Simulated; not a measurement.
# The perfect Pt wire of staggered 4-rings

Wanted: the relaxed geometry and the bands of the Pt wire of staggered 4-rings.

Method: DFT PBE, plane waves, PAW; relaxation of a wire's period, in the first sound run; inputs show where later runs differ.

Most raw output is cut from this account.

### Step 1. The structure

The cell holds 8 atoms: 8 Pt. Cell: a = 10.691 Å, b = 10.691 Å, c = 4.604 Å, α = 90.0°, β = 90.0°, γ = 90.0°. Vacuum lies along a and b. The structure's axis is c.

### Step 2. Relaxing the period

Band widths follow the bond lengths, so the wire is relaxed first. The atoms and the third cell vector are free; the box across stays fixed as vacuum. Moments are seeded so that a magnetic state can form if it lies lower. A Fermi-Dirac smearing is set since the result may be a metal. The pressure printed is a third of the stress's trace over the whole box, vacuum included; only the stress along the axis is relaxed.

Input file input.yaml:

```yaml
crystal:
  lattice:
    - [10.691, 0.0, 0.0]
    - [0.0, 10.691, 0.0]
    - [0.0, 0.0, 4.6038308309]
  atoms:
    - { symbol: Pt, position: [0.318024507, 0.499981293, 0.0], spin: 0.48 }
    - { symbol: Pt, position: [0.499981293, 0.681938079, 0.0], spin: 0.48 }
    - { symbol: Pt, position: [0.499981293, 0.318024507, 0.0], spin: 0.48 }
    - { symbol: Pt, position: [0.681938079, 0.499981293, 0.0], spin: 0.48 }
    - { symbol: Pt, position: [0.371318415, 0.62864417, 0.5], spin: 0.48 }
    - { symbol: Pt, position: [0.371318415, 0.371318415, 0.5], spin: 0.48 }
    - { symbol: Pt, position: [0.62864417, 0.62864417, 0.5], spin: 0.48 }
    - { symbol: Pt, position: [0.62864417, 0.371318415, 0.5], spin: 0.48 }
magnetization:
  spin_polarized: true
kpoints:
  mp_grid: { grid: [1, 1, 18] }
scf:
  occupations: { method: fermi_dirac, width: 0.05 }
hamiltonian:
  xc: pbe
relax:
  cell: { fix: [a, b, alpha, beta, gamma] }
  max_steps: 60
```

Launch:

```bash
> dft run input.yaml --threads 8 --pin off --max-ram 16384MiB --backend cpu --events-out ev --progress --plain --runs-dir out
```

Wall time 1.8 min (8 threads of Arm Neoverse N1, shared host); peak memory 2.2 GiB; 13 min of CPU time.

Relaxation path:

| step | energy less that of the first step (eV) | largest force component (eV/Å) | pressure (GPa) | volume (Å³) |
| --- | --- | --- | --- | --- |
| 1 | 0.0000 | 1.2555 | -3.21 | 526.21 |
| 2 | 0.5893 | 2.6429 | 5.77 | 510.84 |
| 3 | -0.5261 | 0.3995 | -0.91 | 518.35 |
| 4 | -0.5685 | 0.0419 | -0.05 | 516.71 |
| 5 | -0.5689 | 0.0068 | 0.06 | 516.55 |
| 6* | -0.5675 | 0.0069 | 0.07 | 516.55 |

Relaxation steps marked * repeat the geometry before them on a plane-wave basis chosen anew for their cell, so energy and pressure can jump there. Relaxation step 2 was tried and not accepted.

The run keeps the 16 symmetry operations that it works with, so distortions that break them were not tested.

| cell as run | before | after | change |
| --- | --- | --- | --- |
| c (Å) | 4.604 | 4.519 | -1.8 % |

The atoms that moved most (Å, along periodic axes as changes of fractional coordinates times the final cell, across vacuum about the mean position):

| atom | dx | dy | dz | length |
| --- | --- | --- | --- | --- |
| Pt2 | 0.000 | -0.083 | 0.000 | 0.083 |
| Pt4 | -0.083 | 0.000 | 0.000 | 0.083 |
| Pt1 | 0.083 | 0.000 | 0.000 | 0.083 |
| Pt3 | 0.000 | 0.083 | 0.000 | 0.083 |
| Pt6 | 0.058 | 0.058 | 0.000 | 0.082 |
| Pt5 | 0.058 | -0.058 | 0.000 | 0.082 |
| Pt8 | -0.058 | 0.058 | 0.000 | 0.082 |
| Pt7 | -0.058 | -0.058 | 0.000 | 0.082 |

This step gave:

```yaml
energy_at_zero_smearing: -100173.5313 eV
total_moment: 5.257 μB
absolute_moment: 5.361 μB
cell_length_along_the_wire: 4.519 Å
```

Site moment by atom:

| atom | site moment (μB) |
| --- | --- |
| Pt1 | 0.564 |
| Pt2 | 0.564 |
| Pt3 | 0.564 |
| Pt4 | 0.564 |
| Pt5 | 0.564 |
| Pt6 | 0.564 |
| Pt7 | 0.564 |
| Pt8 | 0.564 |

The cell's length comes to 4.519 Å with an absolute moment of 5.36 μB a cell.

### Step 3. Bands of the perfect wire

This step: DFT PBE, plane waves, PAW; channels and complex bands of a perfect wire.

At the relaxed period the Bloch states of the perfect wire are found at each energy: those that move forward count the open channels, and those that decay describe how a disturbance dies away inside the wire itself. An energy step of 0.035 eV is under the 0.039 eV that the program asks for its thermal average at 300 K.

Input file input.yaml:

```yaml
crystal:
  lattice:
    - [10.691, 0.0, 0.0]
    - [0.0, 10.691, 0.0]
    - [0.0, 0.0, 4.5193649496]
  atoms:
    - { symbol: Pt, position: [0.325819046, 0.499981293, 0.0], spin: 0.56 }
    - { symbol: Pt, position: [0.499981293, 0.674143539, 0.0], spin: 0.56 }
    - { symbol: Pt, position: [0.499981293, 0.325819046, 0.0], spin: 0.56 }
    - { symbol: Pt, position: [0.674143539, 0.499981293, 0.0], spin: 0.56 }
    - { symbol: Pt, position: [0.376742808, 0.623219778, 0.5], spin: 0.56 }
    - { symbol: Pt, position: [0.376742808, 0.376742808, 0.5], spin: 0.56 }
    - { symbol: Pt, position: [0.623219778, 0.623219778, 0.5], spin: 0.56 }
    - { symbol: Pt, position: [0.623219778, 0.376742808, 0.5], spin: 0.56 }
magnetization:
  spin_polarized: true
kpoints:
  mp_grid: { grid: [1, 1, 18] }
  band_path: { path: ["Γ", Z], npoints: 50 }
scf:
  occupations: { method: fermi_dirac, width: 0.05 }
hamiltonian:
  xc: pbe
output:
  transmission:
    e_range: [-2, 2]
    de: 0.035
    kmesh: [1, 1]
    reduced_basis: true
    leads: [[0, 0]]
  dos: { e_range: [-5, 4] }
  write_potential: true
  write_density: true
  volumetric_format: npy
  elf: true
```

It took 12 min on 8 threads; peak memory 4.2 GiB.

This step gave:

```yaml
energy_at_zero_smearing: -100173.5314 eV
channels_at_the_energy_nearest_the_fermi_level_spin_up: 4
channels_at_the_energy_nearest_the_fermi_level_spin_down: 9
conductance_of_the_lead_as_this_run_defines_it: 6.560 G₀
band_gap: 0 eV
```

Table of open channels of the lead by energy, zero at the Fermi level:

| energy (eV) | spin up | spin down |
| --- | --- | --- |
| -2.00 | 3 | 4 |
| -1.90 | 3 | 3 |
| -1.79 | 7 | 5 |
| -1.69 | 11 | 1 |
| -1.58 | 11 | 3 |
| -1.48 | 9 | 7 |
| -1.37 | 9 | 11 |
| -1.23 | 3 | 11 |
| -1.12 | 6 | 7 |
| -1.02 | 9 | 7 |
| -0.92 | 9 | 9 |
| -0.81 | 5 | 5 |
| -0.70 | 9 | 6 |
| -0.60 | 9 | 10 |
| -0.49 | 11 | 8 |
| -0.39 | 11 | 7 |
| -0.28 | 11 | 7 |
| -0.18 | 7 | 9 |
| -0.07 | 4 | 9 |
| -0.01 | 4 | 9 |
| 0.07 | 4 | 9 |
| 0.17 | 4 | 11 |
| 0.28 | 4 | 11 |
| 0.38 | 4 | 9 |
| 0.48 | 4 | 5 |
| 0.59 | 4 | 5 |
| 0.69 | 4 | 4 |
| 0.80 | 5 | 4 |
| 0.91 | 6 | 4 |
| 1.01 | 5 | 4 |
| 1.11 | 5 | 4 |
| 1.22 | 5 | 5 |
| 1.36 | 5 | 5 |
| 1.47 | 5 | 5 |
| 1.57 | 5 | 5 |
| 1.68 | 5 | 5 |
| 1.78 | 5 | 5 |
| 1.89 | 5 | 5 |
| 1.99 | 6 | 5 |

Spin up; the slowest values at each energy, most degenerate partners merged, listed up to 1.5 1/Å. Table of Im kz of the slowest decaying states by energy, zero at the Fermi level:

| energy (eV) | decay 1 (Å⁻¹) | decay 2 (Å⁻¹) | decay 3 (Å⁻¹) | decay 4 (Å⁻¹) |
| --- | --- | --- | --- | --- |
| -2.000 | 0.0525 | 0.126 | 0.158 | 0.224 |
| -1.790 | 0.0379 | 0.181 | 0.207 | 0.564 |
| -1.615 | 0.184 | 0.188 | 0.339 | 0.345 |
| -1.405 | 0.0144 | 0.0148 | 0.0194 | 0.122 |
| -1.195 | 0.0980 | 0.120 | 0.147 | 0.237 |
| -0.985 | 0.106 | 0.125 | 0.323 | 0.325 |
| -0.810 | 0.0455 | 0.0669 | 0.116 | 0.156 |
| -0.600 | 0.0779 | 0.230 | 0.408 | 0.411 |
| -0.390 | 0.289 | 0.401 | 0.501 | 0.507 |
| -0.215 | 0.324 | 0.415 | 0.530 | 0.538 |
| -0.005 | 0.192 | 0.218 | 0.228 | 0.311 |
| 0.205 | 0.336 | 0.341 | 0.341 | 0.379 |
| 0.415 | 0.342 | 0.344 | 0.397 | 0.404 |
| 0.590 | 0.328 | 0.333 | 0.409 | 0.447 |
| 0.800 | 0.276 | 0.419 | 0.437 | 0.489 |
| 1.010 | 0.0702 | 0.425 | 0.524 | 0.544 |
| 1.185 | 0.154 | 0.427 | 0.518 | 0.550 |
| 1.395 | 0.212 | 0.425 | 0.498 | 0.577 |
| 1.605 | 0.253 | 0.296 | 0.483 | 0.539 |
| 1.815 | 0.183 | 0.287 | 0.469 | 0.619 |

Spin down; the slowest values at each energy, most degenerate partners merged, listed up to 1.5 1/Å. Table of Im kz of the slowest decaying states by energy, zero at the Fermi level:

| energy (eV) | decay 1 (Å⁻¹) | decay 2 (Å⁻¹) | decay 3 (Å⁻¹) | decay 4 (Å⁻¹) |
| --- | --- | --- | --- | --- |
| -2.000 | 0.138 | 0.140 | 0.173 | 0.183 |
| -1.790 | 0.0865 | 0.0890 | 0.115 | 0.162 |
| -1.615 | 0.0597 | 0.132 | 0.151 | 0.217 |
| -1.405 | 0.0108 | 0.173 | 0.194 | 0.389 |
| -1.195 | 0.157 | 0.164 | 0.167 | 0.177 |
| -0.985 | 0.0801 | 0.0961 | 0.160 | 0.162 |
| -0.810 | 0.117 | 0.127 | 0.141 | 0.258 |
| -0.600 | 0.138 | 0.289 | 0.290 | 0.393 |
| -0.390 | 0.0197 | 0.120 | 0.178 | 0.268 |
| -0.215 | 0.0470 | 0.161 | 0.246 | 0.439 |
| -0.005 | 0.125 | 0.297 | 0.482 | 0.511 |
| 0.205 | 0.333 | 0.475 | 0.542 | 0.551 |
| 0.415 | 0.0581 | 0.0645 | 0.361 | 0.478 |
| 0.590 | 0.258 | 0.338 | 0.342 | 0.378 |
| 0.800 | 0.332 | 0.332 | 0.353 | 0.357 |
| 1.010 | 0.309 | 0.316 | 0.406 | 0.419 |
| 1.185 | 0.0953 | 0.268 | 0.318 | 0.413 |
| 1.395 | 0.0946 | 0.417 | 0.498 | 0.511 |
| 1.605 | 0.176 | 0.416 | 0.530 | 0.589 |
| 1.815 | 0.226 | 0.291 | 0.530 | 0.541 |

Spin density in the ca plane at fractional y = 0.377, with atoms of Pt within 0.2 Å of it.

Ten even steps from '0' (0.00 e/Å³) to '9' (0.32 e/Å³), each cell a mean:
```
00000000000000
00000000000000
00000000000000
00000000000000
00000000000000
00000000000000
00000134200000
00000269410000
00002666641000
00001479530000
63000157300014
63100000000014
84100012100025
21000279510002
00002667641000
00001467530000
00000257410000
00000012100000
00000000000000
00000000000000
00000000000000
00000000000000
00000000000000
00000000000000
```
Columns run along c (4.5 Å), rows up along a (10.7 Å). Atoms in or near the plane, at fractional coordinates: Pt at (0.50, 0.38), Pt at (0.50, 0.62).

Electrostatic potential energy in the ca plane at fractional y = 0.377, with atoms of Pt within 0.2 Å of it. With pseudopotentials it is smooth inside the atoms' cores, unlike the true potential.

Values in eV, 24 rows by 14 columns, each cell a mean:
```
  7   7   7   7   7   7   7   7   7   7   7   7   7   7
  7   7   7   7   7   7   7   7   7   7   7   7   7   7
  7   7   7   7   7   7   7   7   7   7   7   7   7   7
  6   6   6   7   7   7   7   7   7   7   7   7   6   6
  6   6   6   6   6   6   6   6   6   6   6   6   6   6
  5   5   5   6   5   5   4   3   4   5   5   6   5   5
  3   4   4   4   2  -2  -8 -10  -6   0   3   4   4   3
  2   3   3   2  -6 -28 -49 -54 -42 -18  -2   3   3   2
  2   2   3  -1 -19 -55 -67 -67 -66 -40  -9   1   2   2
 -4  -2   1  -1 -15 -48 -65 -66 -61 -34  -7   1   0  -3
-32 -22  -8  -1  -3 -16 -33 -37 -27 -10  -1  -2 -13 -27
-57 -44 -19  -2   1   0  -3  -4  -2   1   1  -7 -29 -51
-49 -37 -15  -1   0  -4 -11 -13  -8  -2   0  -5 -24 -43
-17 -11  -3  -1  -8 -31 -52 -56 -46 -21  -4  -1  -5 -14
  0   1   2  -1 -19 -55 -67 -67 -66 -40  -9   1   2   0
  2   2   3   0 -14 -47 -65 -67 -61 -33  -6   2   3   2
  2   3   4   3  -1 -13 -28 -33 -23  -7   1   4   3   3
  4   4   5   5   4   2   0  -1   1   3   5   5   5   4
  5   6   6   6   6   5   5   5   5   6   6   6   6   5
  6   6   6   6   6   6   6   6   6   6   6   6   6   6
  7   7   7   7   7   7   7   7   7   7   7   7   7   7
  7   7   7   7   7   7   7   7   7   7   7   7   7   7
  7   7   7   7   7   7   7   7   7   7   7   7   7   7
  7   7   7   7   7   7   7   7   7   7   7   7   7   7
```
Columns run along c (4.5 Å; values clipped at the 3rd and 97th percentile), rows up along a (10.7 Å). Atoms in or near the plane, at fractional coordinates: Pt at (0.50, 0.38), Pt at (0.50, 0.62).

ELF in the ca plane at fractional y = 0.377, with atoms of Pt within 0.2 Å of it. It is the smooth field of the valence electrons, not physical close to the nuclei.

Ten even steps from '0' (0.00) to '9' (0.68), each cell a mean:
```
00000000000000
00000000000000
00000000000000
00000000000000
11111111111111
22222222222222
33333444443333
33344688754333
33335899974333
44334899964334
65434566643346
98633344433478
87533444433467
54334688754344
44335899974334
33335899964333
33344566644333
22333333333322
22222222222222
11111111111111
00000000000000
00000000000000
00000000000000
00000000000000
```
Columns run along c (4.5 Å), rows up along a (10.7 Å). Atoms in or near the plane, at fractional coordinates: Pt at (0.50, 0.38), Pt at (0.50, 0.62).

By hand: the program gives 4.4469 × 10^14 S/m² over the cell's cross-section of 114.30 Å² = 1.143 × 10^-18 m², so one cell conducts 5.083 × 10^-4 S. Divided by G0 = 2e²/h = 7.748 × 10^-5 S this is 6.56 G0, a resistance of 1.97 kΩ.

At the computed energy nearest the Fermi level there are 4 spin-up and 9 spin-down channels, and the thermal average gives 6.56 G₀.

### Step 4. Levels at the same atoms, level LDA, cutoff 420 eV

This step: DFT LDA, plane waves, PAW; bands of a perfect wire at the PBE geometry.

The atoms stay at the PBE geometry and the functional changes. At fixed atoms LDA and the gradient-corrected functionals usually give like bands; this run checks that. Against the first PBE run of this kind, the mesh along the wire has 14 points against 18.

input.yaml: that of step 3 with these lines changed.

```diff
@@ -17,3 +17,3 @@
 kpoints:
-  mp_grid: { grid: [1, 1, 18] }
+  mp_grid: { grid: [1, 1, 14] }
   band_path: { path: ["Γ", Z], npoints: 50 }
@@ -22,14 +22,2 @@
 hamiltonian:
-  xc: pbe
-output:
-  transmission:
-    e_range: [-2, 2]
-    de: 0.035
-    kmesh: [1, 1]
-    reduced_basis: true
-    leads: [[0, 0]]
-  dos: { e_range: [-5, 4] }
-  write_potential: true
-  write_density: true
-  volumetric_format: npy
-  elf: true
+  xc: lda
```

Run time: 55 s. Hardware: 8 threads; peak memory 3 GiB.

Numbers from this step:

```
energy at zero smearing : -97945.8420 eV
total moment            : 2.145 μB
absolute moment         : 2.158 μB
```

Site moment by atom:

| atom | site moment (μB) |
| --- | --- |
| Pt1 | 0.228 |
| Pt2 | 0.228 |
| Pt3 | 0.228 |
| Pt4 | 0.228 |
| Pt5 | 0.228 |
| Pt6 | 0.228 |
| Pt7 | 0.228 |
| Pt8 | 0.228 |

Bands cross the Fermi level, as under PBE at the relaxed period, with an absolute moment of 2.16 μB a cell.

### Step 5. Levels at the same atoms, level PBEsol, cutoff 420 eV

This step: DFT PBEsol, plane waves, PAW; bands of a perfect wire at the PBE geometry.

input.yaml: that of step 4 with these lines changed.

```diff
@@ -22,2 +22,2 @@
 hamiltonian:
-  xc: lda
+  xc: pbesol
```

The job ended after 50 s (8 threads; peak memory 3 GiB; 6.4 min of CPU time).

Bands cross the Fermi level, as under PBE at the relaxed period, with an absolute moment of 5.12 μB a cell.

Between step 4 and this run (PBEsol PBE) the value for the absolute moment moves from 2.16 μB to 5.12 μB (+137 %).

### Step 6. Levels at the same atoms, level r2SCAN, cutoff 500 eV

This step: DFT r2SCAN, plane waves, PAW; bands of a perfect wire at the PBE geometry.

The atoms stay at the PBE geometry and the functional changes. r2SCAN also reads the kinetic-energy density; it often gives larger moments and wider gaps than PBE, at a higher cost. Against the first PBE run of this kind, the cutoff is 500 eV against 420 and the mesh along the wire has 14 points against 18.

input.yaml: that of step 5 with these lines changed.

```diff
@@ -22,2 +22,2 @@
 hamiltonian:
-  xc: pbesol
+  xc: r2scan
```

Wall time 1.7 min (8 threads); peak memory 4.4 GiB; 13 min of CPU time.

Bands cross the Fermi level, as under PBE at the relaxed period, with an absolute moment of 5.94 μB a cell.

Between step 4 and this run (r2SCAN PBE and cutoff 500 eV) the value for the absolute moment moves from 2.16 μB to 5.94 μB (+175 %).

### Step 7. Another level of theory, level PBE, no spin, cutoff 420 eV

This step: DFT PBE, plane waves, PAW; bands of a perfect wire at the PBE geometry.

The same atoms without spin show what the magnetic order does to the bands. Against the first PBE run of this kind, the mesh along the wire has 14 points against 18.

Input file input.yaml:

```yaml
crystal:
  lattice:
    - [10.691, 0.0, 0.0]
    - [0.0, 10.691, 0.0]
    - [0.0, 0.0, 4.5193649496]
  atoms:
    - { symbol: Pt, position: [0.325819046, 0.499981293, 0.0] }
    - { symbol: Pt, position: [0.499981293, 0.674143539, 0.0] }
    - { symbol: Pt, position: [0.499981293, 0.325819046, 0.0] }
    - { symbol: Pt, position: [0.674143539, 0.499981293, 0.0] }
    - { symbol: Pt, position: [0.376742808, 0.623219778, 0.5] }
    - { symbol: Pt, position: [0.376742808, 0.376742808, 0.5] }
    - { symbol: Pt, position: [0.623219778, 0.623219778, 0.5] }
    - { symbol: Pt, position: [0.623219778, 0.376742808, 0.5] }
kpoints:
  mp_grid: { grid: [1, 1, 14] }
  band_path: { path: ["Γ", Z], npoints: 50 }
scf:
  occupations: { method: fermi_dirac, width: 0.05 }
hamiltonian:
  xc: pbe
```

Wall time 20 s (8 threads); peak memory 2.2 GiB; 2.6 min of CPU time.

Bands cross the Fermi level, as under PBE at the relaxed period.

### Step 8. Two-component spinors

This step: DFT PBE, plane waves, fully relativistic PAW; bands of a perfect wire with spin-orbit coupling.

Spin-orbit coupling mixes the spins and splits bands that cross or touch without it, so it can open or close channels. Fully relativistic datasets take the place of the scalar ones. Against the first PBE run of this kind, the mesh along the wire has 12 points against 18.

Input file input.yaml:

```yaml
crystal:
  lattice:
    - [10.691, 0.0, 0.0]
    - [0.0, 10.691, 0.0]
    - [0.0, 0.0, 4.5193649496]
  atoms:
    - { symbol: Pt, position: [0.325819046, 0.499981293, 0.0], spin: 0.56, spin_axis: [0.0, 0.0, 1.0] }
    - { symbol: Pt, position: [0.499981293, 0.674143539, 0.0], spin: 0.56, spin_axis: [0.0, 0.0, 1.0] }
    - { symbol: Pt, position: [0.499981293, 0.325819046, 0.0], spin: 0.56, spin_axis: [0.0, 0.0, 1.0] }
    - { symbol: Pt, position: [0.674143539, 0.499981293, 0.0], spin: 0.56, spin_axis: [0.0, 0.0, 1.0] }
    - { symbol: Pt, position: [0.376742808, 0.623219778, 0.5], spin: 0.56, spin_axis: [0.0, 0.0, 1.0] }
    - { symbol: Pt, position: [0.376742808, 0.376742808, 0.5], spin: 0.56, spin_axis: [0.0, 0.0, 1.0] }
    - { symbol: Pt, position: [0.623219778, 0.623219778, 0.5], spin: 0.56, spin_axis: [0.0, 0.0, 1.0] }
    - { symbol: Pt, position: [0.623219778, 0.376742808, 0.5], spin: 0.56, spin_axis: [0.0, 0.0, 1.0] }
kpoints:
  mp_grid: { grid: [1, 1, 12] }
  band_path: { path: ["Γ", Z], npoints: 50 }
scf:
  occupations: { method: fermi_dirac, width: 0.05 }
hamiltonian:
  xc: pbe
  pseudopotentials: { kind: paw_fr }
magnetization:
  noncollinear: true
  spin_orbit: true
```

The job ended after 8.9 min (8 threads; peak memory 9.4 GiB; 71 min of CPU time).

This step gave:

```yaml
energy_at_zero_smearing: -100450.7963 eV
total_moment: 1.365 μB
absolute_moment: 1.426 μB
```

The electronic bands at the labelled points (eV, zero at the Fermi level):

| point | band 141 | band 142 | band 143 | band 144 | band 145 | band 146 | band 147 | band 148 |
| --- | --- | --- | --- | --- | --- | --- | --- | --- |
| Γ | -0.47 | -0.37 | -0.30 | -0.29 | -0.27 | -0.13 | 0.11 | 0.27 |
| halfway | -0.26 | -0.24 | -0.04 | 0.02 | 0.06 | 0.12 | 0.17 | 0.21 |
| Z | 0.10 | 0.10 | 0.15 | 0.16 | 0.16 | 0.16 | 0.18 | 0.18 |

Bands cross the Fermi level, as under PBE at the relaxed period, with an absolute moment of 1.43 μB a cell.

[end of part 1 of 2]

[Logs are printed without paths, hosts, clocks, repeated set-up lines and the standing remarks that a program may print on its own settings, such as how far it seeks lower states.]

[Hosts, paths, dates, database ids (printed as entryN), source tags and the programs' standing remarks are cut or masked in the printed files.]
